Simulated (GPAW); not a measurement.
## free-standing square Fe monolayer, spacing 2.822 A: cost and accuracy of the plane-wave cutoff

Two starts of free-standing square Fe monolayer, spacing 2.822 A are run at each rung of the plane-wave cutoff. Which rung is enough?

Program: GPAW 26.7.0. Level of theory: PBE; plane waves with GPAW's PAW setups, scalar-relativistic. Results are calculated unless marked as measured.

Report form: the programs' logs are mostly left out.

### Step 1. Set-up

The cell holds 1 atom: 1 Fe. Its edges and angles: a = 2.822 Å, b = 2.822 Å, c = 14.000 Å, α = 90.0°, β = 90.0°, γ = 90.0°. model lattice. Vacuum lies along c.

### Step 2. Rung 1 (250 eV), start ferro +

The ladder starts at a low cutoff and climbs, to see from where on the results stand still.

order1.py

```python
import json
import numpy as np
from ase import Atoms
from ase.parallel import paropen, parprint
from gpaw import GPAW

atoms = Atoms(['Fe'],
    cell=[[2.822, 0.0, 0.0],
         [0.0, 2.822, 0.0],
         [0.0, 0.0, 14.0]],
    scaled_positions=[[0.0, 0.0, 0.5]],
    pbc=True,
    magmoms=[2.8])
atoms.calc = GPAW(mode={'name': 'pw', 'ecut': 250},
    xc='PBE',
    kpts={'size': (10, 10, 1), 'gamma': True},
    occupations={'name': 'fermi-dirac', 'width': 0.05},
    convergence={'density': 1e-05, 'energy': 1e-05},
    maxiter=200,
    txt='order1.txt')
e = atoms.get_potential_energy(force_consistent=True)
res = {'free_energy': e, 'energy_sigma0': atoms.get_potential_energy(), 'fermi_energy': atoms.calc.get_fermi_level()}
res['moments'] = atoms.get_magnetic_moments().tolist()
res['total'] = atoms.get_magnetic_moment()
parprint('site moments (muB):', np.round(res['moments'], 3))
parprint(f"total moment: {res['total']:.3f} muB")
parprint(f'free energy: {e:.6f} eV')
atoms.calc.write('order1.gpw')
with paropen('results.json', 'w') as f:
    json.dump(res, f)
```

Launch:

```sh
OMP_NUM_THREADS=1 python3 order1.py > order1.log
```

The job ended after 12 s (1 MPI rank of AMD EPYC 7R43, shared host; peak memory 0.14 GiB).

Read from the output:

```yaml
magnetization: 3.284 μB
final_state: ferromagnetic
largest_moment: 3.076 μB
```

After 13 cycles the largest moment stands at 3.08 μB.

### Step 3. Rung 1 (250 eV), start antiferro q=(0,1/2,0) +-

The second start gives the energy difference between the two end states, the quantity that is followed up the ladder. Its q is in fractions of the reciprocal vectors of the first run's cell.

order2.py is the script of step 2 with these lines changed:

```diff
@@ -6,12 +6,13 @@
 
-atoms = Atoms(['Fe'],
+atoms = Atoms(['Fe', 'Fe'],
     cell=[[2.822, 0.0, 0.0],
-         [0.0, 2.822, 0.0],
+         [0.0, 5.644, 0.0],
          [0.0, 0.0, 14.0]],
-    scaled_positions=[[0.0, 0.0, 0.5]],
+    scaled_positions=[[0.0, 0.0, 0.5],
+         [0.0, 0.5, 0.5]],
     pbc=True,
-    magmoms=[2.8])
+    magmoms=[2.8, -2.8])
 atoms.calc = GPAW(mode={'name': 'pw', 'ecut': 250},
     xc='PBE',
-    kpts={'size': (10, 10, 1), 'gamma': True},
+    kpts={'size': (10, 5, 1), 'gamma': True},
     occupations={'name': 'fermi-dirac', 'width': 0.05},
@@ -19,3 +20,3 @@
     maxiter=200,
-    txt='order1.txt')
+    txt='order2.txt')
 e = atoms.get_potential_energy(force_consistent=True)
@@ -27,3 +28,3 @@
 parprint(f'free energy: {e:.6f} eV')
-atoms.calc.write('order1.gpw')
+atoms.calc.write('order2.gpw')
 with paropen('results.json', 'w') as f:
```

Launch:

```sh
OMP_NUM_THREADS=1 python3 order2.py > order2.log
```

Run time: 46 s. Hardware: 1 MPI rank; peak memory 0.17 GiB.

Read from the output:

- magnetization: 0 μB
- final state: antiferromagnetic
- largest moment: 3.025 μB

This start lies +143.0 meV a seeded atom from the first; its largest moment is 3.03 μB.

### Step 4. Rung 2 (325 eV), start ferro +

order1.py is the script of step 2 with these lines changed:

```diff
@@ -13,3 +13,3 @@
     magmoms=[2.8])
-atoms.calc = GPAW(mode={'name': 'pw', 'ecut': 250},
+atoms.calc = GPAW(mode={'name': 'pw', 'ecut': 325},
     xc='PBE',
```

Launch:

```sh
OMP_NUM_THREADS=1 python3 order1.py > order1.log
```

Wall time 15 s (1 MPI rank); peak memory 0.16 GiB.

Numbers from this step:

- magnetization: 3.286 μB
- final state: ferromagnetic
- largest moment: 3.077 μB

The largest moment is that of rung 1, at 1.2 times its CPU time.

### Step 5. Rung 2 (325 eV), start antiferro q=(0,1/2,0) +-

order2.py is the script of step 3 with these lines changed:

```diff
@@ -14,3 +14,3 @@
     magmoms=[2.8, -2.8])
-atoms.calc = GPAW(mode={'name': 'pw', 'ecut': 250},
+atoms.calc = GPAW(mode={'name': 'pw', 'ecut': 325},
     xc='PBE',
```

Launch:

```sh
OMP_NUM_THREADS=1 python3 order2.py > order2.log
```

Run time: 45 s. Hardware: 1 MPI rank; peak memory 0.2 GiB.

This step gave:

```
magnetization  : 0 μB
final state    : antiferromagnetic
largest moment : 3.025 μB
```

This start lies +142.5 meV a seeded atom from the first, a change of -0.5 meV since rung 1; its largest moment is 3.03 μB.

### Step 6. Rung 3 (400 eV), start ferro +

order1.py is the script of step 4 with these lines changed:

```diff
@@ -13,3 +13,3 @@
     magmoms=[2.8])
-atoms.calc = GPAW(mode={'name': 'pw', 'ecut': 325},
+atoms.calc = GPAW(mode={'name': 'pw', 'ecut': 400},
     xc='PBE',
```

Launch:

```sh
OMP_NUM_THREADS=1 python3 order1.py > order1.log
```

Wall time 16 s (1 MPI rank); peak memory 0.16 GiB.

Read from the output:

```yaml
magnetization: 3.276 μB
final_state: ferromagnetic
largest_moment: 3.078 μB
```

The largest moment is that of rung 2, at 1.1 times its CPU time.

### Step 7. Rung 3 (400 eV), start antiferro q=(0,1/2,0) +-

order2.py is the script of step 5 with these lines changed:

```diff
@@ -14,3 +14,3 @@
     magmoms=[2.8, -2.8])
-atoms.calc = GPAW(mode={'name': 'pw', 'ecut': 325},
+atoms.calc = GPAW(mode={'name': 'pw', 'ecut': 400},
     xc='PBE',
```

Launch:

```sh
OMP_NUM_THREADS=1 python3 order2.py > order2.log
```

The job ended after 68 s (1 MPI rank; peak memory 0.23 GiB).

Read from the output:

* magnetization: 0 μB
* final state: antiferromagnetic
* largest moment: 3.030 μB

This start lies +143.0 meV a seeded atom from the first, a change of +0.4 meV since rung 2; its largest moment is 3.03 μB.

### Step 8. Rung 4 (500 eV), start ferro +

order1.py is the script of step 6 with these lines changed:

```diff
@@ -13,3 +13,3 @@
     magmoms=[2.8])
-atoms.calc = GPAW(mode={'name': 'pw', 'ecut': 400},
+atoms.calc = GPAW(mode={'name': 'pw', 'ecut': 500},
     xc='PBE',
```

Launch:

```sh
OMP_NUM_THREADS=1 python3 order1.py > order1.log
```

Wall time 21 s (1 MPI rank); peak memory 0.19 GiB.

This step gave:

```
magnetization  : 3.272 μB
final state    : ferromagnetic
largest moment : 3.079 μB
```

The largest moment is that of rung 3, at 1.3 times its CPU time.

### Step 9. Rung 4 (500 eV), start antiferro q=(0,1/2,0) +-

order2.py is the script of step 7 with these lines changed:

```diff
@@ -14,3 +14,3 @@
     magmoms=[2.8, -2.8])
-atoms.calc = GPAW(mode={'name': 'pw', 'ecut': 400},
+atoms.calc = GPAW(mode={'name': 'pw', 'ecut': 500},
     xc='PBE',
```

Launch:

```sh
OMP_NUM_THREADS=1 python3 order2.py > order2.log
```

Run time: 79 s. Hardware: 1 MPI rank; peak memory 0.28 GiB.

Numbers from this step:

```yaml
magnetization: 0 μB
final_state: antiferromagnetic
largest_moment: 3.032 μB
```

This start lies +142.9 meV a seeded atom from the first, a change of -0.1 meV since rung 3; its largest moment is 3.03 μB.

### Step 10. Rung 5 (650 eV), start ferro +

order1.py is the script of step 8 with these lines changed:

```diff
@@ -13,3 +13,3 @@
     magmoms=[2.8])
-atoms.calc = GPAW(mode={'name': 'pw', 'ecut': 500},
+atoms.calc = GPAW(mode={'name': 'pw', 'ecut': 650},
     xc='PBE',
```

Launch:

```sh
OMP_NUM_THREADS=1 python3 order1.py > order1.log
```

Wall time 34 s (1 MPI rank); peak memory 0.23 GiB.

Numbers from this step:

* magnetization: 3.272 μB
* final state: ferromagnetic
* largest moment: 3.079 μB

The largest moment is that of rung 4, at 1.6 times its CPU time.

### Step 11. Rung 5 (650 eV), start antiferro q=(0,1/2,0) +-

order2.py is the script of step 9 with these lines changed:

```diff
@@ -14,3 +14,3 @@
     magmoms=[2.8, -2.8])
-atoms.calc = GPAW(mode={'name': 'pw', 'ecut': 500},
+atoms.calc = GPAW(mode={'name': 'pw', 'ecut': 650},
     xc='PBE',
```

Launch:

```sh
OMP_NUM_THREADS=1 python3 order2.py > order2.log
```

The job ended after 2.2 min (1 MPI rank; peak memory 0.36 GiB).

Numbers from this step:

```yaml
magnetization: 0 μB
final_state: antiferromagnetic
largest_moment: 3.032 μB
```

This start lies +142.6 meV a seeded atom from the first, a change of -0.2 meV since rung 4; its largest moment is 3.03 μB.

### Step 12. Rung 6 (800 eV), start ferro +

order1.py is the script of step 10 with these lines changed:

```diff
@@ -13,3 +13,3 @@
     magmoms=[2.8])
-atoms.calc = GPAW(mode={'name': 'pw', 'ecut': 650},
+atoms.calc = GPAW(mode={'name': 'pw', 'ecut': 800},
     xc='PBE',
```

Launch:

```sh
OMP_NUM_THREADS=1 python3 order1.py > order1.log
```

It took 37 s on 1 MPI rank; peak memory 0.27 GiB.

This step gave:

```
magnetization  : 3.271 μB
final state    : ferromagnetic
largest moment : 3.080 μB
```

The largest moment is that of rung 5, at 1.1 times its CPU time.

### Step 13. Rung 6 (800 eV), start antiferro q=(0,1/2,0) +-

order2.py is the script of step 11 with these lines changed:

```diff
@@ -14,3 +14,3 @@
     magmoms=[2.8, -2.8])
-atoms.calc = GPAW(mode={'name': 'pw', 'ecut': 650},
+atoms.calc = GPAW(mode={'name': 'pw', 'ecut': 800},
     xc='PBE',
```

Launch:

```sh
OMP_NUM_THREADS=1 python3 order2.py > order2.log
```

Wall time 2.9 min (1 MPI rank); peak memory 0.46 GiB.

Read from the output:

| Item | Value |
| --- | --- |
| magnetization | 0 μB |
| final state | antiferromagnetic |
| largest moment | 3.034 μB |

This start lies +142.6 meV a seeded atom from the first, a change of -0.0 meV since rung 5; its largest moment is 3.03 μB.

### Step 14. The rungs together

Ladder, by row:

```csv
rung,cutoff (eV),state from the first start,state from the second start,second less first (meV a seeded atom),"moment, first (μB)","moment, second (μB)",CPU time (s)
1,250,ferromagnetic,antiferromagnetic,143,3.076,3.025,57.91
2,325,ferromagnetic,antiferromagnetic,142.5,3.077,3.025,59.05
3,400,ferromagnetic,antiferromagnetic,143,3.078,3.03,84.22
4,500,ferromagnetic,antiferromagnetic,142.9,3.079,3.032,99.36
5,650,ferromagnetic,antiferromagnetic,142.6,3.079,3.032,167.3
6,800,ferromagnetic,antiferromagnetic,142.6,3.08,3.034,209.3
```

### Step 15. Summary of results

```yaml
range_of_the_moment_in_the_table_first_start: 3.08 to 3.08 μB
range_of_cpu_time: 58 s to 3.5 min
range_of_the_energy_difference: 143 to 143 meV a seeded atom
first_rung_from_which_all_stay_within_7p1_mev_of_the_last: 1
```

From rung 1 on the result stays within 0.38 meV of the last rung, inside the margin of 7.1 meV set for it, at 28 % of the last rung's cost. The first start ends lower on every rung of the table; whether functional and cell give the true order is another question.

[Logs and program files are shortened in this print: banners, set-up blocks, solver, clock and traceback lines can be left out without a mark of their own.]

[Logs are printed without paths, hosts, clocks, repeated set-up lines and the standing remarks that a program may print on its own settings, such as how far it seeks lower states.]

[Hosts, paths, dates, database ids (printed as entryN), source tags and the programs' standing remarks are cut or masked in the printed files.]

[Where a cell is said to come from a database of computed structures, the database is the Materials Project.]
